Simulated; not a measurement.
An input for the program (WSSe/Hf2CO2 (heterobilayer)):

```yaml
crystal:
  lattice:
    - [3.2131040305, 0.0, 0.0]
    - [-1.6065520153, 2.7826297154, 0.0]
    - [0.0, 0.0, 44.0]
  atoms:
    - { symbol: W, position: [0.3333333333, 0.6666666667, 0.4201248972] }
    - { symbol: S, position: [0.6666666667, 0.3333333333, 0.4545670245] }
    - { symbol: Se, position: [0.6666666667, 0.3333333333, 0.3817635458] }
    - { symbol: C, position: [0.0, 0.0, 0.5664662736] }
    - { symbol: Hf, position: [0.3333333333, 0.6666666667, 0.5973754336] }
    - { symbol: Hf, position: [0.6666666667, 0.3333333333, 0.5355380776] }
    - { symbol: O, position: [0.6666666667, 0.3333333333, 0.6182364542] }
    - { symbol: O, position: [0.3333333333, 0.6666666667, 0.514797134] }
  periodic: [true, true, false]
kpoints:
  mp_grid: { grid: [6, 6, 1] }
  band_path:
    path: [[0.0, 0.0, 0.0], [0.5, 0.0, 0.0], [0.3333333333, 0.3333333333, 0.0]]
    npoints: 1
hamiltonian:
  xc: hse06
  pseudopotentials: { kind: paw, paw: { folder: soft_1 } }
scf:
  occupations: { method: fixed }
  n_extra_bands: 6
output:
  eigenvalues: true
```

```sh
dft run input.yaml --threads 4 --pin off --max-ram 17510MiB --backend cpu --events-out ev --progress --plain --runs-dir out
```

Question: Estimate wall time and host memory on 4 threads of Arm Neoverse V2, shared host.

It took 2.3 min; on shared hardware allow 70 s to 4.7 min. Peak host memory was 7.9 GiB. The sizes that set the cost: 7827 plane waves a state, 7 irreducible k points and 29 SCF cycles.

Exact exchange couples every pair of k points and filled bands, so it costs far more than a semilocal run.

[Paths, hosts, dates, memory and timing lines, banners, echoed tables and standing remarks are left out of the program output.]

[Logs are printed without paths, hosts, clocks, repeated set-up lines and the standing remarks that a program may print on its own settings, such as how far it seeks lower states.]

[Runs of the session that timed out or met a known fault of the program may be left out.]

[Cells called generated may have been cut or substituted from an entry of the Crystallography Open Database or the Materials Project.]

[Hosts, paths, dates, database ids (printed as entryN), source tags and the programs' standing remarks are cut or masked in the printed files.]
